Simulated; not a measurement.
**Vibrations at O_i in Si (Fd-3m)**

Which modes are local to O_i in Si (Fd-3m), and how do they shift with mass?

Program: an electronic-structure code. Level of theory: plane-wave PAW DFT, LDA; finite-displacement force constants among the atoms nearest to a defect, the others at rest. Results are calculated unless marked as measured.

### Step 1. The starting structure

The cell holds 251 atoms: 250 Si and 1 O. Its edges and angles: a = 19.099 Å, b = 19.099 Å, c = 19.099 Å, α = 60.0°, β = 60.0°, γ = 60.0°. It derives from Si (space group Fd-3m). Nearest the centre at fractional (0.425, 0.425, 0.425): O251 at 0.34 Å, Si125 at 1.59 Å, Si126 at 1.59 Å, Si116 at 3.02 Å, Si127 at 3.04 Å, Si175 at 3.05 Å, Si76 at 3.10 Å, Si124 at 3.10 Å.

The cell's shortest repeat is 19.1 Å.

### Step 2. Vibrational modes, charge 0

Forces under small displacements give the force constants. A mode that lives on the defect needs only the atoms around it, at up to six displacements each.

The 6 atoms nearest to the defect's light atom are displaced in turn, the others stay at rest.

The input, phon.q0/input.yaml:

```yaml
crystal:
  lattice:
    - [0.0, 13.50490959, 13.50490959]
    - [13.50490959, 0.0, 13.50490959]
    - [13.50490959, 13.50490959, 0.0]
  atoms:
    - { symbol: Si, position: [-1.585196e-05, -7.525126e-05, 0.00013410509] }
    - { symbol: Si, position: [0.05001934442, 0.04979180073, 0.05018790459] }
[... 63 atom lines left out ...]
    - { symbol: Si, position: [0.24884178336, 0.24906261008, 0.44991535562] }
[... 1 atom line left out ...]
    - { symbol: Si, position: [0.24981024282, 0.24970108303, 0.65009781206] }
[... 6 atom lines left out ...]
    - { symbol: Si, position: [0.19469819515, 0.39869897336, 0.3986095439] }
    - { symbol: Si, position: [0.2428486992, 0.44790159482, 0.44909537561] }
    - { symbol: Si, position: [0.20096327738, 0.39942211589, 0.59891404366] }
    - { symbol: Si, position: [0.25103351344, 0.45028506346, 0.64862234142] }
[... 5 atom lines left out ...]
    - { symbol: Si, position: [0.25012605731, 0.64919090691, 0.25026845879] }
    - { symbol: Si, position: [0.20225026769, 0.59781718245, 0.40001966334] }
    - { symbol: Si, position: [0.25235797535, 0.64817766602, 0.45054761012] }
    - { symbol: Si, position: [0.20051454242, 0.60009028521, 0.60024065236] }
[... 26 atom lines left out ...]
    - { symbol: Si, position: [0.44976774147, 0.24903062627, 0.24892942859] }
    - { symbol: Si, position: [0.39891773762, 0.19880980913, 0.39903300017] }
    - { symbol: Si, position: [0.4497152174, 0.24626537596, 0.44991103082] }
    - { symbol: Si, position: [0.39963032498, 0.20076398712, 0.5999017336] }
    - { symbol: Si, position: [0.45054195886, 0.25040879677, 0.64968375951] }
[... 4 atom lines left out ...]
    - { symbol: Si, position: [0.39842965569, 0.39864140748, 0.19441484633] }
    - { symbol: Si, position: [0.44875301004, 0.44779688297, 0.24264671462] }
    - { symbol: Si, position: [0.39015799886, 0.39302428382, 0.39001133357] }
    - { symbol: Si, position: [0.45815934802, 0.46101554975, 0.45798198103] }
    - { symbol: Si, position: [0.40104165482, 0.40034420713, 0.60493748312] }
    - { symbol: Si, position: [0.45109337503, 0.45135867858, 0.6526041017] }
[... 4 atom lines left out ...]
    - { symbol: Si, position: [0.39986525977, 0.59768526658, 0.20242746464] }
    - { symbol: Si, position: [0.45034707285, 0.6480626813, 0.25259741999] }
    - { symbol: Si, position: [0.40212354583, 0.60853744991, 0.40237307594] }
    - { symbol: Si, position: [0.45164062313, 0.65699214386, 0.45176383247] }
[... 27 atom lines left out ...]
    - { symbol: Si, position: [0.64990368346, 0.24972403574, 0.249978264] }
    - { symbol: Si, position: [0.59971154134, 0.20086253625, 0.39979754319] }
    - { symbol: Si, position: [0.64953566231, 0.25048950403, 0.45071517903] }
    - { symbol: Si, position: [0.60033476765, 0.19997663956, 0.60049576058] }
[... 5 atom lines left out ...]
    - { symbol: Si, position: [0.59855588187, 0.39943643114, 0.20127212112] }
    - { symbol: Si, position: [0.64832505772, 0.45025713616, 0.25139213577] }
    - { symbol: Si, position: [0.60517434443, 0.40040559688, 0.4013956654] }
    - { symbol: Si, position: [0.65290305841, 0.45139784549, 0.451264567] }
[... 6 atom lines left out ...]
    - { symbol: Si, position: [0.60004292321, 0.60005714596, 0.20074704087] }
[... 67 atom lines left out ...]
    - { symbol: O, position: [0.41634850142, 0.4454926502, 0.41335771487] }
  host:
    repeats: [5, 5, 5]
    atoms:
      - { symbol: Si, position: [0.0, 0.0, 0.0] }
      - { symbol: Si, position: [0.25, 0.25, 0.25] }
basis:
  ecutwfc: 420
  xc_grid: 2
hamiltonian:
  xc: lda
kpoints:
  mp_grid: { grid: [1, 1, 1] }
scf:
  occupations: { method: fermi_dirac, width: 0.01 }
  max_iter: 60
output: {}
checkpoint:
  read: "../q0.relax_smeared.run"
  write: "../phon.q0.run"
  compress: false
  write_wavefunctions: false
  write_every: 100000
phonons:
  supercell: [1, 1, 1]
  displaced_sites: [75, 123, 124, 125, 134, 250]
```

Run with:

```bash
dft run input.yaml --threads 4 --pin off --max-ram 18841MiB --backend cpu --events-out ev --progress --plain --runs-dir out
```

Numbers of over 12 decimals in the logs are rounded to 6 here.

Log:

```text
[... repeated set-up lines and file paths are left out, and long positions are rounded to six places ...]
Engine: dft, aarch64-unknown-linux-gnu
Pseudopotentials: kind: paw
Pseudopotential: Si, paw, valence charge 4, recommended cutoff 420 eV (normal), Si.paw
Pseudopotential: O, paw, valence charge 6, recommended cutoff 420 eV (normal), O.paw
Functional definition: SPW92
  exchange = slater_x
  correlation = pw_c
Crystal: 251 atoms, lattice volume = 4926.121 Å³
Basis set: ecut = 420 eV, 96353 PW (Γ), exchange–correlation on 256×256×256 points (8 copies of the dense FFT grid, shifted against one another)
Bands: 754, of which v1, the nominal top of the filled ones, is band 503 counted from 1 (502 counted from 0)
Symmetry: 1 space group operations
k-points: 1
Non-local potential: Si, projectors of the file, l = 0: 2, l = 1: 2, l = 2: 2
Non-local potential: O, projectors of the file, l = 0: 2, l = 1: 2, l = 2: 1
PAW form: soft (Blöchl's): semilocal exchange-correlation on the pseudo side does not see the compensation charge
PAW frozen core: Si, regenerated for the run's functional, and the local potential with it (the file was generated under x = pbe(κ = 0.804, μ = 0.219515), c = pbe(β = 0.066725))
PAW frozen core: O, regenerated for the run's functional, and the local potential with it (the file was generated under x = pbe(κ = 0.804, μ = 0.219515), c = pbe(β = 0.066725))
PAW one-centre angular grid: Si, 110 points (default); XC on 64 Gauss nodes
PAW one-centre angular grid: O, 110 points (default); XC on 64 Gauss nodes
Initial density: read from a saved state, or passed on in memory by an earlier SCF of this step, an earlier step, the calling program or the single point that the run made first
Stability of the state it starts from, as read at its close in the unpolarized treatment: not read negative (Ritz values of 1 − χ₀K, real part plus size of imaginary part, from 1.1 to 2.4, by its mixing steps under no symmetry)
Initial wavefunctions: those read from a saved state, or passed on in memory by an earlier step or the calling program
Functional: x = slater, c = lda
iter 1 solved again at ethr=1.57e-12 eV; its pass at ethr=3.10e-3 eV (dr2=1.57e-8 eV) is discarded
SCF iter   1: F=—  HF=-152709.057172 eV  |F-HF|=—  |Δ(HF+E_count)|=         —  Δρ=4.77e-7  dr2=1.57e-8  ethr=1.57e-12  ⟨swp⟩=3.0  Hψ=2105  notcnv=0
preconditioner: auto → Resta (q_TF=auto, 2.094 Å⁻¹)  ε∞=5.5  [insulator: Δε(μ)=0.425 eV  Ē_g=7.904 eV  σ=0.010 eV  W_gap=1.00  n_scr=748 (ndim 8)  ℏωp=16.8 eV  f_vac=0.000  D(μ)=0.00/eV (n_scr^D=0)  ε∞_Penn≈5.5]
SCF iter   2: F=—  HF=-152709.057172 eV  |F-HF|=—  |Δ(HF+E_count)|=  7.86e-10  Δρ=2.94e-7  dr2=6.06e-9  ethr=1.56e-12  ⟨swp⟩=1.0  Hψ=754  notcnv=0
SCF iter   3: F=—  HF=-152709.057172 eV  |F-HF|=—  |Δ(HF+E_count)|=  7.57e-10  Δρ=6.41e-8  dr2=6.28e-10  ethr=1.00e-12  ⟨swp⟩=2.0  Hψ=1149  notcnv=0
SCF iter   4: F=-152709.057172 eV  HF=-152709.057172 eV  |F-HF|=2.91e-11  |Δ(HF+E_count)|=  8.73e-11  Δρ=2.47e-8  dr2=2.54e-11  ethr=1.00e-12  ⟨swp⟩=4.0  Hψ=2566  notcnv=0
SCF 1 converged in 4 iterations: F = -152709.057172 eV  dr2 = 2.54e-11
[...]
SCF 2 converged in 8 iterations: F = -152709.057127 eV  dr2 = 1.13e-12
[...]
SCF 3 converged in 4 iterations: F = -152709.057123 eV  dr2 = 1.08e-12
[...]
SCF 4 converged in 8 iterations: F = -152709.057129 eV  dr2 = 1.35e-12
[...]
SCF 5 converged in 4 iterations: F = -152709.057130 eV  dr2 = 9.93e-13
[...]
SCF 6 converged in 8 iterations: F = -152709.057131 eV  dr2 = 1.07e-12
[...]
SCF 7 converged in 4 iterations: F = -152709.057125 eV  dr2 = 8.99e-13
[...]
SCF 8 converged in 8 iterations: F = -152709.057098 eV  dr2 = 1.90e-12
[...]
SCF 9 converged in 4 iterations: F = -152709.057106 eV  dr2 = 1.09e-12
[...]
SCF 10 converged in 8 iterations: F = -152709.057111 eV  dr2 = 1.68e-12
[...]
SCF 11 converged in 4 iterations: F = -152709.057121 eV  dr2 = 1.33e-12
[...]
SCF 12 converged in 8 iterations: F = -152709.057100 eV  dr2 = 2.00e-12
[...]
SCF 13 converged in 4 iterations: F = -152709.057101 eV  dr2 = 1.19e-12
[...]
SCF 14 converged in 8 iterations: F = -152709.057121 eV  dr2 = 1.07e-12
[...]
SCF 33 converged in 4 iterations: F = -152709.057104 eV  dr2 = 1.19e-12
[...]
SCF 34 converged in 8 iterations: F = -152709.057096 eV  dr2 = 1.76e-12
[...]
SCF 35 converged in 4 iterations: F = -152709.057092 eV  dr2 = 1.42e-12
[...]
SCF 36 converged in 8 iterations: F = -152709.057119 eV  dr2 = 1.51e-12
[...]
SCF 37 converged in 4 iterations: F = -152709.057107 eV  dr2 = 1.21e-12
SCF converged after 4 iterations
Free energy (F): -152709.057172 eV
Harris-Foulkes:  -152709.057172 eV  (|F-HF|=2.91e-11)
Internal energy: -152709.057172 eV  (E = F + TS)
E sigma→0 (E₀):  -152709.057172 eV
Fermi energy:    6.458372 eV
--- Per-component energies (eV) ---
  E_band       = 1105.734753
  E_kinetic    = 10402.116542
  E_local      = -7697.079479  (includes V_loc(G=0)·N_el)
  E_nonlocal   = 6829.786859
  E_hartree    = 2133.650526
  E_xc         = -13809.605994
  E_vxc        = -11922.350730  (∫ρ·V_xc dr)
  E_paw        = -121701.736560  (= ΣΔE_a)
  E_vpaw       = -774.043367  (= ΣTr[D̂ρ^β])
  E_aug_tail   = 0.003976  (compensation charges beyond the density's cutoff)
  E_ewald      = -28887.372645
  E_core_change = 21.179602  (= ΣΔE_core)
  E_smearing   = -0.000000  (= −TS)
  E_closure    = 0.000000  (closes the sum)
  Σ components = -152709.057172   (vs F -152709.057172, Δ=0.00e0)
--- Forces (eV/Å), atoms counted from 1 ---
  atom   1  Si     0.00004998    -0.00010057    -0.00011176
  atom   2  Si    -0.00007315     0.00004618     0.00010414
  [... 73 atoms left out ...]
  atom  76  Si     0.00079885    -0.00011104     0.00116922
  [... 39 atoms left out ...]
  atom 116  Si    -0.00089136    -0.00159626    -0.00131004
  [... 7 atoms left out ...]
  atom 124  Si     0.00149036    -0.00010245     0.00061230
  atom 125  Si    -0.00155159    -0.00195774    -0.00016491
  atom 126  Si     0.00304411     0.00091569     0.00234292
  atom 127  Si     0.00122804     0.00081960     0.00090897
  [... 5 atoms left out ...]
  atom 133  Si    -0.00067909     0.00092524     0.00018564
  [... 1 atom left out ...]
  atom 135  Si    -0.00267910    -0.00131715    -0.00191428
  [... 39 atoms left out ...]
  atom 175  Si     0.00057428    -0.00006336     0.00109780
  [... 75 atoms left out ...]
  atom 251  O     -0.00110990     0.00131675    -0.00133127
  max |Σ_I F_I| component: 2.40e-6 eV/Å
--- Band table (eV) ---
  k-point 0: bands = ["-14.1557", "-5.8265", "-5.3688", "-5.3154", [... 746 left out ...] "10.4927", "10.4945", "10.4947", "10.4955"]
--- Phonons: 36 displaced members + reference (amplitude 0.0025 Å, Σ member SCF iterations 216) ---
  symmetry images taken by strict's conditions (phonons.symmetry_images: auto; settled by no image being taken that strict refuses)
  force constants formed among 6 of 251 sites (Si 75, Si 123, Si 124, Si 125, Si 134, O 250); the other 245 at rest. The modes move the named sites alone.
  the frequencies, the zero-point energy and the sums are of the block with the acoustic sum rule laid on its rows. Row sums over every site: 2.2e-4 eV/Å² at the most
  transpose residual: 1.2e-4 eV/Å²
  largest component of a force at the reference: 3.0e-3 eV/Å on a named site, 2.8e-3 eV/Å on a site at rest
  frequencies among the named sites at Γ of the cell (cm⁻¹): 99.50 152.94 185.52 202.51 248.11 289.55 344.71 348.12 361.57 382.34 386.16 389.09 389.97 453.38 479.53 496.82 602.78 1101.70
  unstable modes among the named sites: 0
  frequencies as built, with no sum rule (cm⁻¹): 99.50 152.94 185.52 202.51 248.11 289.55 344.71 348.12 361.57 382.34 386.16 389.09 389.97 453.38 479.53 496.82 602.78 1101.71
  zero-point energy: 0.428631 eV/cell   skipped modes (ω ≤ 0): 0
  not written: the harmonic force-constant file, the file of eigenvectors (these modes' are written with the force constants), the density of states and the dispersion, which are of every site
```

Elapsed: 59 min, on 4 threads of Arm Neoverse V2, shared host; peak memory 8.1 GiB.

In the SCF lines HF is the Harris–Foulkes energy and dr2 the Hartree energy of the density residual, in eV; the loop may stop once dr2 is under the threshold and the program's other checks hold. Hψ counts applications of the Hamiltonian.

Frequencies (cm⁻¹): 100, 153, 186, 203, 248, 290, 345, 348, 362, 382, 386, 389, 390, 453, 480, 497, 603, 1102.

The highest modes, neighbours within 0.3 cm⁻¹ together, with the atoms that hold the largest share of the mass-weighted motion:

| mode (cm⁻¹) | modes | mostly on | share |
| --- | --- | --- | --- |
| 1102 | 1 | O251 | 0.80 |
| 603 | 1 | 2 Si atoms | 0.95 |
| 497 | 1 | 3 Si atoms | 1.00 |
| 480 | 1 | 2 Si atoms | 1.00 |
| 453 | 1 | 3 Si atoms | 1.00 |
| 390 | 1 | Si135 | 0.87 |
| 389 | 1 | Si126 | 0.82 |
| 386 | 1 | 3 Si atoms | 0.98 |
| 382 | 1 | 2 Si atoms | 0.97 |
| 362 | 1 | 2 Si atoms | 0.99 |
| 348 | 1 | 3 Si atoms | 0.99 |
| 345 | 1 | 4 Si atoms | 1.00 |

Displacements in the mode at 1102 cm⁻¹, the longest set to 1:

| atom | x | y | z |
| --- | --- | --- | --- |
| O251 | 0.58 | 0.58 | 0.58 |
| Si126 | -0.13 | -0.20 | -0.13 |
| Si125 | -0.17 | -0.11 | -0.17 |

The same force constants with one atom's mass changed (harmonic; one of equivalent atoms and modes; a selection: the three modes with most weight on each atom were tried, and rows pass where the shift fits the atom's share).

```csv
atom,mass (u),new mass (u),mode (cm⁻¹),with the new mass (cm⁻¹),old over new
O251,15.999,17.999,1102,1052,1.048
O251,15.999,17.999,153,145,1.054
O251,15.999,17.999,100,94,1.056
Si126,28.085,29.974,603,594,1.015
Si125,28.085,29.974,497,488,1.017
Si126,28.085,29.974,480,471,1.017
Si125,28.085,29.974,453,446,1.017
Si126,28.085,29.974,389,379,1.027
```

### Step 3. Outcome

```json
{
  "atoms displaced": "6",
  "highest modes": "1102, 603, 497, 480 cm⁻¹",
  "highest mode lies on": "O251, share 0.80"
}
```

In words: The highest mode among the displaced atoms lies at 1102 cm⁻¹, with a share of 0.80 on O251. More than 3 % above the host's highest zone-centre mode (514 cm⁻¹, from a linear-response run of the host's unit cell, which may be at another functional or a lower cutoff, so it is good to some per cent) lie 1102 cm⁻¹ (O251), 603 cm⁻¹ (2 Si atoms). A mode above the host's spectrum can't spread into the crystal, and holding atoms can only lower the highest mode, so that one is local unless the host has higher modes off the zone centre. In the relaxed cell the nearest neighbours of O251 are Si126 at 1.62 Å, Si125 at 1.62 Å and Si135 at 2.89 Å. Limits: harmonic modes at zero temperature, the far atoms held, one cell of 251 atoms sampled at the zone centre, and LDA's own bond lengths, which move frequencies by a few per cent.

[Logs are printed without paths, hosts, clocks, repeated set-up lines and the standing remarks that a program may print on its own settings, such as how far it seeks lower states.]

[Hosts, paths, dates, database ids (printed as entryN), source tags and the programs' standing remarks are cut or masked in the printed files.]

[For some hosts the program warned that the k-mesh of the response run may be too coarse for force constants and the static dielectric constant; such warnings are not shown here.]
